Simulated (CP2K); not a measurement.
Consider diethyl ether at its PBE geometry (Å).

```xyz
15

C     2.3496    0.2733   -0.0810
C     0.8675    0.5679    0.0631
O     0.2107   -0.6204    0.5203
C    -1.2026   -0.4512    0.7077
C    -2.0017   -0.4537   -0.5939
H     2.7751   -0.0495    0.8784
H     2.5165   -0.5236   -0.8176
H     2.8854    1.1726   -0.4149
H     0.6982    1.3850    0.7920
H     0.4470    0.8988   -0.9040
H    -1.3926    0.4765    1.2800
H    -1.5086   -1.2978    1.3379
H    -3.0785   -0.4226   -0.3728
H    -1.7963   -1.3676   -1.1674
H    -1.7696    0.4123   -1.2279
```

Method: CP2K XAS_TDP, all-electron GAPW, PBEh(45%), aug-cc-pVDZ, TDA, GW2X-corrected core level, no relativity.

**Question.** Where do the O K-edge lines lie, and how strong are they?

Leading lines: O3 536.42 eV. The leading line of an atom is its first one with 35 % of the strongest within 2.5 eV of its lowest line over the strength cut. Core ionisation energies at this level: O3 537.67 eV.

The first six lines of each atom with a strength over 0.0015:

```csv
atom,energy (eV),states,"strength, one atom",above the computed threshold
O3 (bonded to 2 C),536.15,1,0.0060,
,536.42,1,0.0121,
,536.70,1,0.0064,
,536.88,1,0.0054,
,537.35,1,0.0230,
,537.64,1,0.0017,
```

Lines are vertical, at one geometry, with no vibrational structure. GW2X ionisation energies and lines can be off by 1 to 2 eV either way, and a good line position may hide errors that cancel. These values hold no scalar relativity, about 0.4 eV for O 1s. Rydberg lines, and the discretised continuum above threshold, depend on the basis and the box.

Cost of the run (CP2K, core-level spectrum, PBEh(45%), all-electron, C4H10O, 15 atoms, basis aug-cc-pVDZ): 28 s of wall time on 2 threads of Arm Neoverse V1, shared host.

[Banner, clock and machine lines of the logs are left out without a mark of their own.]

[Logs are printed without paths, hosts, clocks, repeated set-up lines and the standing remarks that a program may print on its own settings, such as how far it seeks lower states.]

[Hosts, paths, dates, database ids (printed as entryN), source tags and the programs' standing remarks are cut or masked in the printed files.]
